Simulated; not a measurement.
**Simulated STM of W(110)-(rectangular two-atom cell)-Bi, hollow site**

What would an STM show on W(110)-(rectangular two-atom cell)-Bi, hollow site at several biases?

Main program and level: unnamed code; plane-wave DFT, PBEsol, built-in PAW, in the first sound run; inputs show where later runs differ.

## 1. Starting point

The cell holds 9 atoms: 8 W and 1 Bi. Its edges and angles: a = 4.469 Å, b = 3.160 Å, c = 26.476 Å, α = 90.0°, β = 90.0°, γ = 90.0°. Vacuum lies along c.

## 2. Relaxing the slab

The structure is relaxed first, because levels and dipoles at a surface follow the positions of the outer atoms.

input.yaml reads:

```yaml
crystal:
  lattice:
    - [4.4689148571, 0.0, 0.0]
    - [0.0, 3.16, 0.0]
    - [0.0, 0.0, 26.475687073]
  atoms:
    - { symbol: W, position: [0.0, 0.0, 0.3210492697] }
    - { symbol: W, position: [0.5, 0.5, 0.3210492697] }
    - { symbol: W, position: [0.0, 0.5, 0.4054458492] }
    - { symbol: W, position: [0.5, 0.0, 0.4054458492] }
    - { symbol: W, position: [0.0, 0.0, 0.4898424287] }
    - { symbol: W, position: [0.5, 0.5, 0.4898424287] }
    - { symbol: W, position: [0.0, 0.5, 0.5742390082] }
    - { symbol: W, position: [0.5, 0.0, 0.5742390082] }
    - { symbol: Bi, position: [0.84, 0.0, 0.6789507303] }
kpoints:
  mp_grid: { grid: [6, 9, 1] }
hamiltonian:
  xc: pbesol
scf:
  occupations: { method: fermi_dirac, width: 0.1 }
  convergence: { dr2_threshold: 1.0e-08 }
efield:
  axis: 3
  dipole_correction: true
  ramp_position: 0.97
  ramp_width: 0.06
relax:
  f_tol: 0.015
  max_steps: 90
  constraints: [{ sites: [0, 1, 2, 3] }]
output:
  write_potential: true
  write_density: true
  volumetric_format: npy
```

The run is started by

```bash
$ dft run input.yaml --threads 4 --pin off --max-ram 6144MiB --backend cpu --events-out ev --progress --plain --runs-dir out
```

Numbers of over 12 decimals in the logs are rounded to 6 here.

Output:

```text
Engine: dft, aarch64-unknown-linux-gnu
Pseudopotentials: kind: paw
Pseudopotential: W, paw, valence charge 14, recommended cutoff 420 eV (normal), W.paw
Pseudopotential: Bi, paw, valence charge 15, recommended cutoff 420 eV (normal), Bi.paw
Functional definition: PBEsol
  exchange = pbesol_x
  correlation = pbesol_c
Crystal: 9 atoms, lattice volume = 373.884 Å³
Basis set: ecut = 420 eV, 7301 PW (Γ), exchange–correlation on 60×48×360 points (8 copies of the dense FFT grid, shifted against one another)
Bands: 77, of which v1, the nominal top of the filled ones, is band 64 counted from 1 (63 counted from 0)
Symmetry: 2 space group operations
Space group: Pm (ITA 6), of the structure as read, at distance tolerance 7.2e-5 Å
k-points: 20 of 54 (time reversal used)
Non-local potential: W, projectors of the file, l = 0: 3, l = 1: 2, l = 2: 2, l = 3: 1
Non-local potential: Bi, projectors of the file, l = 0: 2, l = 1: 2, l = 2: 2, l = 3: 2
PAW form: soft (Blöchl's): semilocal exchange-correlation on the pseudo side does not see the compensation charge
PAW frozen core: W, regenerated for the run's functional, and the local potential with it (the file was generated under x = pbe(κ = 0.804, μ = 0.219515), c = pbe(β = 0.066725))
PAW frozen core: Bi, regenerated for the run's functional, and the local potential with it (the file was generated under x = pbe(κ = 0.804, μ = 0.219515), c = pbe(β = 0.066725))
PAW one-centre angular grid: W, 590 points (default); XC on 64 Gauss nodes
PAW one-centre angular grid: Bi, 590 points (default); XC on 64 Gauss nodes
Initial density: superposition of atomic densities (neutral atoms: chi_scale 0, normalization atom), corrected by the library's trained network
Initial wavefunctions: pseudopotential atomic-orbital guess
Functional: x = pbesol(κ = 0.804, μ = 0.123457), c = pbesol(β = 0.046)
SCF iter   1: F=—  HF=-94289.418688 eV  |F-HF|=—  |Δ(HF+E_count)|=         —  Δρ=8.89e-3  dr2=6.97e0  ethr=1.77e-3  p=0.146 e·Å  D=7.06e-2 V/Å  ΔV_dip=-1.87 eV  dr2_dipole=4.00e0  V_vac-E_F(+/−)=3.45/5.32 eV  ⟨swp⟩=9.2  Hψ=7389  notcnv=0
efield: sawtooth ramp at fractional position 0.9700 (set: `efield.ramp_position`, or a place that a band, a saddle search or an elastic batch's reference lends), width 0.0600; the density the first Hamiltonian is built on has a dipole p = 0.146 e·Å; the dipole correction subtracts the counter field D = 7.06e-2 V/Å, which shifts the + side's vacuum level by -1.87 eV against the − side's; the planar-averaged density in the ramp window peaks in size at 2.3e-5 e/Å³
preconditioner: auto → LDOS  [metal: Δε(μ)=0.037 eV  Ē_g=4.991 eV  σ=0.100 eV  W_gap=0.09  n_scr=66 (ndim 8)  ℏωp=14.0 eV  f_vac=0.508  D(μ)=6.00/eV (n_scr^D=32)  β→1.0]
SCF iter   2: F=—  HF=-94289.255684 eV  |F-HF|=—  |Δ(HF+E_count)|=   1.63e-1  Δρ=3.72e-3  dr2=2.91e-1  ethr=1.77e-3  p=0.073 e·Å  D=3.53e-2 V/Å  ΔV_dip=-0.93 eV  dr2_dipole=2.79e-2  V_vac-E_F(+/−)=4.07/5.00 eV  ⟨swp⟩=2.3  Hψ=1981  notcnv=0
SCF iter   3: F=—  HF=-94289.234959 eV  |F-HF|=—  |Δ(HF+E_count)|=   2.07e-2  Δρ=1.06e-3  dr2=1.74e-2  ethr=2.29e-4  p=0.088 e·Å  D=4.27e-2 V/Å  ΔV_dip=-1.13 eV  dr2_dipole=1.41e-3  V_vac-E_F(+/−)=3.87/5.00 eV  ⟨swp⟩=2.0  Hψ=2330  notcnv=0
SCF iter   4: F=—  HF=-94289.233174 eV  |F-HF|=—  |Δ(HF+E_count)|=   1.78e-3  Δρ=2.55e-4  dr2=8.50e-4  ethr=1.37e-5  p=0.084 e·Å  D=4.07e-2 V/Å  ΔV_dip=-1.08 eV  dr2_dipole=2.01e-5  V_vac-E_F(+/−)=3.92/4.99 eV  ⟨swp⟩=2.5  Hψ=2247  notcnv=0
SCF iter   5: F=—  HF=-94289.233070 eV  |F-HF|=—  |Δ(HF+E_count)|=   1.04e-4  Δρ=7.67e-5  dr2=3.37e-5  ethr=6.70e-7  p=0.084 e·Å  D=4.05e-2 V/Å  ΔV_dip=-1.07 eV  dr2_dipole=1.83e-7  V_vac-E_F(+/−)=3.92/4.99 eV  ⟨swp⟩=2.9  Hψ=2454  notcnv=0
SCF iter   6: F=—  HF=-94289.233002 eV  |F-HF|=—  |Δ(HF+E_count)|=   6.81e-5  Δρ=2.88e-5  dr2=5.81e-6  ethr=2.65e-8  p=0.084 e·Å  D=4.05e-2 V/Å  ΔV_dip=-1.07 eV  dr2_dipole=8.80e-8  V_vac-E_F(+/−)=3.91/4.99 eV  ⟨swp⟩=2.9  Hψ=2614  notcnv=0
SCF iter   7: F=—  HF=-94289.233000 eV  |F-HF|=—  |Δ(HF+E_count)|=   2.41e-6  Δρ=8.37e-6  dr2=8.96e-7  ethr=4.57e-9  p=0.083 e·Å  D=4.04e-2 V/Å  ΔV_dip=-1.07 eV  dr2_dipole=2.16e-10  V_vac-E_F(+/−)=3.91/4.98 eV  ⟨swp⟩=2.1  Hψ=2208  notcnv=0
SCF iter   8: F=—  HF=-94289.233000 eV  |F-HF|=—  |Δ(HF+E_count)|=   3.56e-7  Δρ=2.40e-6  dr2=7.06e-8  ethr=7.05e-10  p=0.083 e·Å  D=4.03e-2 V/Å  ΔV_dip=-1.07 eV  dr2_dipole=1.31e-8  V_vac-E_F(+/−)=3.91/4.98 eV  ⟨swp⟩=2.8  Hψ=2394  notcnv=0
SCF iter   9: F=-94289.233000 eV  HF=-94289.233000 eV  |F-HF|=4.85e-9  |Δ(HF+E_count)|=   1.12e-8  Δρ=9.29e-7  dr2=9.55e-9  ethr=7.87e-12  p=0.083 e·Å  D=4.03e-2 V/Å  ΔV_dip=-1.07 eV  dr2_dipole=1.70e-10  V_vac-E_F(+/−)=3.91/4.98 eV  ⟨swp⟩=12.2  Hψ=13411  notcnv=0
SCF 1 converged in 9 iterations: F = -94289.233000 eV  dr2 = 9.55e-9
  greatest PAW one-centre occupation: 1.000 electrons in one spin orbital (limit 2), on the W atom at site 0 (counted from 0), in its partial waves of l = 0
relax step   1: F+E_penalty+E_count = -94289.23300006 eV  Δ(F+E_penalty+E_count) = +0.000e0 eV  max|allowed force component| = 1.816e0 eV/Å  Δτ_max = 0.0000 Å  (9 SCF iters, accepted)
Initial density: handed on by an earlier stage of this run
Initial wavefunctions: those handed on with the density
iter 1 solved again at ethr=4.33e-4 eV; its pass at ethr=3.10e-3 eV (dr2=5.50e-1 eV) is discarded
SCF iter   1: F=—  HF=-94289.613284 eV  |F-HF|=—  |Δ(HF+E_count)|=         —  Δρ=4.81e-3  dr2=5.53e-1  ethr=4.33e-4  p=0.083 e·Å  D=4.03e-2 V/Å  ΔV_dip=-1.07 eV  dr2_dipole=1.45e-1  V_vac-E_F(+/−)=3.94/5.00 eV  ⟨swp⟩=1.4  Hψ=5996  notcnv=0
efield: sawtooth ramp at fractional position 0.9700 (set: `efield.ramp_position`, or a place that a band, a saddle search or an elastic batch's reference lends), width 0.0600; the density the first Hamiltonian is built on has a dipole p = 0.083 e·Å; the dipole correction subtracts the counter field D = 4.03e-2 V/Å, which shifts the + side's vacuum level by -1.07 eV against the − side's; the planar-averaged density in the ramp window peaks in size at 9.1e-7 e/Å³
preconditioner: auto → LDOS  [metal: Δε(μ)=0.018 eV  Ē_g=5.008 eV  σ=0.100 eV  W_gap=0.04  n_scr=66 (ndim 8)  ℏωp=14.0 eV  f_vac=0.513  D(μ)=5.55/eV (n_scr^D=26)  β→1.0]
SCF iter   2: F=—  HF=-94289.595558 eV  |F-HF|=—  |Δ(HF+E_count)|=   1.77e-2  Δρ=2.31e-3  dr2=9.07e-2  ethr=4.33e-4  p=0.083 e·Å  D=4.04e-2 V/Å  ΔV_dip=-1.07 eV  dr2_dipole=4.58e-3  V_vac-E_F(+/−)=3.91/4.98 eV  ⟨swp⟩=2.3  Hψ=2285  notcnv=0
[...]
SCF iter   6: F=—  HF=-94289.773369 eV  |F-HF|=—  |Δ(HF+E_count)|=   4.82e-5  Δρ=1.39e-5  dr2=1.25e-6  ethr=5.67e-9  p=0.071 e·Å  D=3.46e-2 V/Å  ΔV_dip=-0.92 eV  dr2_dipole=3.03e-8  V_vac-E_F(+/−)=4.07/4.98 eV  ⟨swp⟩=3.0  Hψ=2885  notcnv=0
SCF iter   7: F=—  HF=-94289.773370 eV  |F-HF|=—  |Δ(HF+E_count)|=   5.69e-7  Δρ=4.06e-6  dr2=8.01e-8  ethr=9.83e-10  p=0.071 e·Å  D=3.45e-2 V/Å  ΔV_dip=-0.91 eV  dr2_dipole=3.83e-11  V_vac-E_F(+/−)=4.07/4.98 eV  ⟨swp⟩=2.1  Hψ=2184  notcnv=0
SCF iter   8: F=-94289.773370 eV  HF=-94289.773370 eV  |F-HF|=1.09e-8  |Δ(HF+E_count)|=   1.14e-7  Δρ=1.16e-6  dr2=6.09e-9  ethr=7.87e-12  p=0.071 e·Å  D=3.45e-2 V/Å  ΔV_dip=-0.91 eV  dr2_dipole=1.76e-10  V_vac-E_F(+/−)=4.07/4.98 eV  ⟨swp⟩=12.3  Hψ=13079  notcnv=0
SCF 3 converged in 8 iterations: F = -94289.773370 eV  dr2 = 6.09e-9
relax step   3: F+E_penalty+E_count = -94289.77336998 eV  Δ(F+E_penalty+E_count) = -1.873e-1 eV  max|allowed force component| = 5.152e-1 eV/Å  Δτ_max = 0.1948 Å  (8 SCF iters, accepted)
[...]
relax step   4: F+E_penalty+E_count = -94289.88233156 eV  Δ(F+E_penalty+E_count) = -1.090e-1 eV  max|allowed force component| = 3.205e-1 eV/Å  Δτ_max = 0.1950 Å  (9 SCF iters, accepted)
[...]
relax step   5: F+E_penalty+E_count = -94289.93327055 eV  Δ(F+E_penalty+E_count) = -5.094e-2 eV  max|allowed force component| = 1.588e-1 eV/Å  Δτ_max = 0.2000 Å  (8 SCF iters, accepted)
[...]
relax step   6: F+E_penalty+E_count = -94289.95069868 eV  Δ(F+E_penalty+E_count) = -1.743e-2 eV  max|allowed force component| = 1.794e-2 eV/Å  Δτ_max = 0.1943 Å  (8 SCF iters, accepted)
SCF iter   1: F=—  HF=-94289.950962 eV  |F-HF|=—  |Δ(HF+E_count)|=         —  Δρ=3.71e-4  dr2=2.60e-4  ethr=9.63e-7  p=0.067 e·Å  D=3.26e-2 V/Å  ΔV_dip=-0.86 eV  dr2_dipole=1.03e-5  V_vac-E_F(+/−)=4.11/4.98 eV  ⟨swp⟩=4.0  Hψ=4002  notcnv=0
efield: sawtooth ramp at fractional position 0.9700 (set: `efield.ramp_position`, or a place that a band, a saddle search or an elastic batch's reference lends), width 0.0600; the density the first Hamiltonian is built on has a dipole p = 0.067 e·Å; the dipole correction subtracts the counter field D = 3.26e-2 V/Å, which shifts the + side's vacuum level by -0.86 eV against the − side's; the planar-averaged density in the ramp window peaks in size at 6.3e-7 e/Å³
preconditioner: auto → LDOS  [metal: Δε(μ)=0.015 eV  Ē_g=5.115 eV  σ=0.100 eV  W_gap=0.04  n_scr=66 (ndim 8)  ℏωp=14.0 eV  f_vac=0.525  D(μ)=5.36/eV (n_scr^D=26)  β→1.0]
SCF iter   2: F=—  HF=-94289.950923 eV  |F-HF|=—  |Δ(HF+E_count)|=   3.91e-5  Δρ=1.01e-4  dr2=7.24e-5  ethr=2.05e-7  p=0.067 e·Å  D=3.27e-2 V/Å  ΔV_dip=-0.86 eV  dr2_dipole=2.34e-6  V_vac-E_F(+/−)=4.11/4.98 eV  ⟨swp⟩=2.0  Hψ=2843  notcnv=0
SCF iter   3: F=—  HF=-94289.950829 eV  |F-HF|=—  |Δ(HF+E_count)|=   9.34e-5  Δρ=4.82e-5  dr2=2.25e-5  ethr=5.70e-8  p=0.068 e·Å  D=3.27e-2 V/Å  ΔV_dip=-0.87 eV  dr2_dipole=3.78e-8  V_vac-E_F(+/−)=4.11/4.98 eV  ⟨swp⟩=3.0  Hψ=2975  notcnv=0
SCF iter   4: F=—  HF=-94289.950825 eV  |F-HF|=—  |Δ(HF+E_count)|=   4.30e-6  Δρ=1.21e-5  dr2=6.91e-7  ethr=1.77e-8  p=0.068 e·Å  D=3.27e-2 V/Å  ΔV_dip=-0.86 eV  dr2_dipole=1.02e-8  V_vac-E_F(+/−)=4.11/4.98 eV  ⟨swp⟩=2.0  Hψ=2162  notcnv=0
SCF iter   5: F=—  HF=-94289.950814 eV  |F-HF|=—  |Δ(HF+E_count)|=   1.06e-5  Δρ=2.86e-6  dr2=4.50e-8  ethr=5.44e-10  p=0.068 e·Å  D=3.27e-2 V/Å  ΔV_dip=-0.87 eV  dr2_dipole=2.41e-10  V_vac-E_F(+/−)=4.11/4.98 eV  ⟨swp⟩=2.7  Hψ=2972  notcnv=0
SCF iter   6: F=-94289.950814 eV  HF=-94289.950814 eV  |F-HF|=3.33e-9  |Δ(HF+E_count)|=   2.21e-8  Δρ=1.01e-6  dr2=7.04e-9  ethr=7.87e-12  p=0.068 e·Å  D=3.27e-2 V/Å  ΔV_dip=-0.87 eV  dr2_dipole=1.29e-10  V_vac-E_F(+/−)=4.11/4.98 eV  ⟨swp⟩=12.1  Hψ=12862  notcnv=0
SCF 7 converged in 6 iterations: F = -94289.950814 eV  dr2 = 7.04e-9
relax step   7: F+E_penalty+E_count = -94289.95081446 eV  Δ(F+E_penalty+E_count) = -1.158e-4 eV  max|allowed force component| = 7.199e-3 eV/Å  Δτ_max = 0.0085 Å  (6 SCF iters, accepted)
NSCF: frozen V_eff on 20 k-points
the band table was solved once a step of the walk had ended and its energy, with any forces and stress, was formed, with the checks that follow a solve (7135 applications of the Hamiltonian). They found nothing against the state; the energy, forces and stress were not computed again (output.eigenvalues in the input reference)
WARN: The input density's exchange-correlation potential varies sharply where the density is thin. Do not read a vacuum level from v_tot or v_xc, or from such a field of the output density. On a cell that repeats whose density bears no net charge and no dipole along the vacuum's axis use v_es (v_loc + v_h of the components); under efield.dipole_correction with no amplitude use v_es + v_field, which holds any external [...]
SCF converged after 6 iterations
Free energy (F): -94289.950814 eV
Harris-Foulkes:  -94289.950814 eV  (|F-HF|=3.33e-9)
Internal energy: -94289.774166 eV  (E = F + TS)
E sigma→0 (E₀):  -94289.862490 eV
Entropy (-TS):   -0.176648 eV (-19.628 meV/atom)
Fermi energy:    5.946098 eV
Dipole field:    D = 0.032686 V/Å  (p = 0.067535 e·Å, saw-weighted, corrected)
Work function:   Φ+ = 4.1109 eV   Φ− = 4.9762 eV
Levels:          The Fermi level and band energies are counted from a zero that moves with the ramp; work functions are not
--- Per-component energies (eV) ---
  E_band       = -2659.577412
  E_kinetic    = 3895.865821
  E_local      = -176321.581495  (includes V_loc(G=0)·N_el)
  E_nonlocal   = 590.310348
  E_hartree    = 86261.122899
  E_xc         = -2265.273770
  E_vxc        = -2044.545438  (∫ρ·V_xc dr)
  E_paw        = -77998.758646  (= ΣΔE_a)
  E_vpaw       = -1304.915339  (= ΣTr[D̂ρ^β])
  E_aug_tail   = -0.000965  (compensation charges beyond the density's cutoff)
  E_efield     = 0.001104  (sawtooth field / dipole correction)
  E_vefield    = 3.053686  (∫n·V_field dr)
  E_ewald      = 71546.676449
  E_core_change = 1.864090  (= ΣΔE_core)
  E_smearing   = -0.176648  (= −TS)
  E_closure    = -0.000000  (closes the sum)
  Σ components = -94289.950814   (vs F -94289.950814, Δ=0.00e0)
--- Forces (eV/Å), atoms counted from 1 ---
  atom   1  W      0.00021382    -0.00000000     0.67386054
  atom   2  W      0.00043136    -0.00000000     0.73946556
  atom   3  W     -0.00719779     0.00000000    -0.75781916
  atom   4  W     -0.00839197     0.00000000    -0.65585059
  atom   5  W      0.00332178    -0.00000000     0.00606567
  atom   6  W      0.00179551    -0.00000000    -0.00397381
  atom   7  W      0.00691759    -0.00000000     0.00719904
  atom   8  W      0.00258881    -0.00000000    -0.00715810
  atom   9  Bi     0.00031977     0.00000000    -0.00178012
  max |Σ_I F_I| component: 9.04e-6 eV/Å
--- Band table (eV; the first three rows and the last of 20) ---
  k-point 0: bands = [... 60 lower, 5.2016, 6.0970, 6.3725, 6.6804, 6.9212, 6.9552, 7.2403, 7.4282, ... 9 higher]
  k-point 1: bands = [... 60 lower, 5.3927, 5.5453, 5.9510, 6.7665, 7.0182, 7.1634, 7.2409, 7.6944, ... 9 higher]
  k-point 2: bands = [... 60 lower, 4.9651, 5.2542, 5.8279, 6.2028, 6.3909, 6.9962, 7.3973, 7.7941, ... 9 higher]
  k-point 19: bands = [... 60 lower, 5.4561, 6.2304, 6.5285, 6.6118, 7.6684, 7.6964, 7.8303, 8.0109, ... 9 higher]
--- Relaxed structure (7 steps of the walk, 7 accepted, 0 SCFs on fresh bases) ---
  F+E_penalty+E_count = -94289.95081446 eV   max|allowed force component| = 7.199e-3 eV/Å
  atoms:
    - { symbol: W, position: [0.0, 0.0, 0.3210492697] }
    - { symbol: W, position: [0.5, 0.500000, 0.3210492697] }
    - { symbol: W, position: [0.0, 0.500000, 0.4054458492] }
    - { symbol: W, position: [0.5, 0.0, 0.4054458492] }
    - { symbol: W, position: [-0.000462921, 0, 0.488676] }
    - { symbol: W, position: [0.499529, 0.500000, 0.490056] }
    - { symbol: W, position: [-0.000811525, 0.500000, 0.570618] }
    - { symbol: W, position: [0.499219, 1.2264377874376293e-19, 0.573978] }
    - { symbol: Bi, position: [0.999235, -2.5001386486566095e-17, 0.660355] }
```

Wall time 1.9 min (4 threads of Arm Neoverse V1, shared host); peak memory 1.1 GiB; 7.2 min of CPU time.

The steps of the relaxation:

```tsv
step	energy less that of the first step (eV)	largest force component (eV/Å)
1	0.0000	1.8157
2	-0.3530	1.2260
3	-0.5404	0.5152
4	-0.6493	0.3205
5	-0.7003	0.1588
6	-0.7177	0.0179
7	-0.7178	0.0072
```

The run keeps the 2 symmetry operations that it works with, so distortions that break them were not tested.

The atoms that moved most (Å):

```tsv
atom	dx	dy	dz	length
Bi9	0.712	0.000	-0.492	0.865
W7	-0.004	0.000	-0.096	0.096
W5	-0.002	0.000	-0.031	0.031
W8	-0.003	0.000	-0.007	0.008
W6	-0.002	0.000	0.006	0.006
```

This step gave:

```
energy at zero smearing        : -94289.8625 eV
work function, upper face      : 4.111 eV
work function, lower face      : 4.976 eV
dipole along the normal        : 0.06754 e·Å
step between the vacuum levels : -0.8654 eV
```

The relaxation took 7 steps and lowered the energy by 0.72 eV; the largest force on the free atoms ends at 0.0072 eV/Å.

The work function of the upper face is 4.11 eV.

(Continued in part 2 of 4.)

[Logs are printed without paths, hosts, clocks, repeated set-up lines and the standing remarks that a program may print on its own settings, such as how far it seeks lower states.]

[Hosts, paths, dates, database ids (printed as entryN), source tags and the programs' standing remarks are cut or masked in the printed files.]
